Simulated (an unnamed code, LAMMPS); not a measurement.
## Finding the fault: liquid mixture of dimethylformamide and H2O at 300 K (102 atoms)

Program: the unnamed code. The cell: 15 C, 5 N, 19 O and 63 H.

Input file input.yaml:

```yaml
crystal:
  lattice:
    - [10.18782, 0.0, 0.0]
    - [0.0, 10.18782, 0.0]
    - [0.0, 0.0, 10.18782]
  atoms:
    - { symbol: C, position: [0.47422, 0.2633, 0.4047] }
    - { symbol: "N", position: [0.57145, 0.19072, 0.47699] }
    - { symbol: C, position: [0.70524, 0.21378, 0.44806] }
    - { symbol: C, position: [0.52541, 0.1065, 0.57235] }
    - { symbol: O, position: [0.4113, 0.08496, 0.60048] }
    - { symbol: H, position: [0.46824, 0.23066, 0.29883] }
    - { symbol: H, position: [0.48813, 0.36201, 0.40118] }
    - { symbol: H, position: [0.38048, 0.25598, 0.45851] }
    - { symbol: H, position: [0.72643, 0.19403, 0.34334] }
    - { symbol: H, position: [0.77041, 0.15444, 0.51122] }
    - { symbol: H, position: [0.7287, 0.31549, 0.46898] }
    - { symbol: H, position: [0.60854, 0.04361, 0.61692] }
    - { symbol: C, position: [0.24868, 0.6566, 0.88265] }
    - { symbol: "N", position: [0.33485, 0.63434, 0.78268] }
    - { symbol: C, position: [0.34329, 0.72785, 0.67734] }
    - { symbol: C, position: [0.39965, 0.51675, 0.78799] }
    - { symbol: O, position: [0.37127, 0.42292, 0.85647] }
    - { symbol: H, position: [0.25261, 0.57252, 0.94853] }
    [... 78 atom lines left out ...]
    - { symbol: O, position: [0.13953, 0.67469, 0.18454] }
    - { symbol: H, position: [0.07709, 0.62367, 0.24051] }
    - { symbol: H, position: [0.09865, 0.7604, 0.15968] }
    - { symbol: O, position: [0.95653, 0.98312, 0.86692] }
    - { symbol: H, position: [0.0416, 0.01568, 0.83034] }
    - { symbol: H, position: [0.88947, 0.05466, 0.86243] }
kpoints:
  mp_grid: { grid: [1, 1, 1] }
hamiltonian:
  xc: pbe
  dispersion: d3bj
scf:
  occupations: { method: fixed }
  eigensolver: { kind: { support_functions: { accuracy: low, radius: "4 eV" } } }
  max_iter: 75
output:
  forces: true
```

Command:

```bash
dft run input.yaml --threads 4 --pin off --max-ram 8192MiB --backend cpu --events-out ev --progress --plain --runs-dir out
```

Log:

```text
Error: YAML parse error: error: line 116 column 70: expected [length], got [energy] (`eV`)
   --> <input>:116:66
    |
114 | …
115 | …upations: { method: fixed }
116 | …ensolver: { kind: { support_functions: { accuracy: low, radius: "4 eV" } } }
    |                                                                  ^ expected [length], got [energy] (`eV`)
117 | …_iter: 75
118 | …t:
    |
```

Wall time 0.02 s (4 threads of Arm Neoverse V2, shared host); peak memory 0.022 GiB.

**Question.** What is wrong with this input, and how is it mended?

A radius in the wrong unit: support_functions.accuracy = "low" and support_functions.radius = "4 eV".

The fix is to give the radius as a length.

The program refused it before any cycle.

[Logs are printed without paths, hosts, clocks, repeated set-up lines and the standing remarks that a program may print on its own settings, such as how far it seeks lower states.]

[Hosts, paths, dates, database ids (printed as entryN), source tags and the programs' standing remarks are cut or masked in the printed files.]
